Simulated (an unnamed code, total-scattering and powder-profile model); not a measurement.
## A powder scan of Sr2CrS4

Simulated profile: kinematic lines, pseudo-Voigt shape with a Gaussian part from the instrument and a Lorentzian part 0.9λ/(D cos θ) + 4ε tan θ from the sample; no absorption or asymmetry.

Set-up: Cu Kα1+Kα2 X-rays, λ = 1.5406 Å (Kα1); 10° to 70° in steps of 0.01°; instrument width H² = U tan²θ + V tan θ + W with U = 0.0225, V = -0.00447, W = 0.00904 deg²; strongest peak 10000 counts, Poisson noise, background 0.5 % of it at low angle. The phase is pure Sr2CrS4. A made-up structure: cell and coordinates come from a PBEsol relaxation of a made-up starting structure. Peaks picked from the smoothed scan:

```
2θ (°)  height  FWHM (°)
11.749    26.0     0.122
20.680     2.1     0.151
23.637     8.1     0.145
26.670    96.3     0.149
28.170   100.0     0.154
30.617    22.3     0.158
35.763    42.4     0.262
37.080    66.6     0.177
40.251    76.7     0.187
42.087     2.2     0.192
46.120    21.5     0.208
46.820     5.1     0.198
47.194     4.3     0.184
48.311     6.2     0.199
48.923    27.6     0.217
54.926    36.2     0.262
56.865     1.6     0.257
58.230    19.7     0.250
58.897     0.9     0.162
59.607     0.6     0.162
61.532     0.7     0.190
63.428     3.6     0.379
64.636     8.1     0.270
65.146     5.0     0.138
65.905    10.8     0.178
67.239     2.5     0.275
69.008     8.8     0.172
```

Picked widths are read at half the prominence, so those of peaks with close neighbours or at the end of the range are artefacts. Each line has a Kα2 partner, which isn't picked apart here.

**Task.** Index the well-separated peaks and refine the cell.

On tetragonal axes (1/d² = (h² + k²)/a² + l²/c²) the peaks free of neighbours at other d are 11.749° = 002, 23.637° = 004, 26.670° = 103, 28.170° = 110, 30.617° = 112, 37.080° = 114, 40.251° = 200, 42.087° = 202, 46.120° = 116, 48.311° = 008, 48.923° = 213, 56.865° = 118, 58.230° = 220, 65.905° = 310, 67.239° = 312, 69.008° = 1 1 10. Least squares on the picked positions gives a = 4.4774 Å, c = 15.0569 Å, r.m.s. 0.0096° in 2θ. The other picked peaks are weak, overlap or lie at the end of the range, and are left out of the fit. Where Kα1 and Kα2 aren't resolved the maximum lies above the Kα1 position, which biases the cell low.

The simulation used a = 4.4782 Å, c = 15.0578 Å in I4/mmm, with crystallites of 200 nm; 32 lines above 0.2 % of the strongest lie in the range and 27 maxima were picked. The fitted edges miss the true ones by up to 0.0009 Å.

All indices obey h+k+l=2n, so the lattice is body-centred (I). The space group sets no further condition on zones or rows. Absences alone leave I4, I-4, I4/m, I422, I4mm, I-4m2, I-42m and I4/mmm; intensities must choose among them.

Measured cost: 1.7 min on 4 threads of Arm Neoverse V1, shared host (unnamed code, cell relaxation, PBEsol, spin-polarised, Sr2CrS4, 7 atoms, k-mesh 8×8×8, cutoff 420 eV).

[Logs are printed without paths, hosts, clocks, repeated set-up lines and the standing remarks that a program may print on its own settings, such as how far it seeks lower states.]

[A formula made up here can match a known compound.]
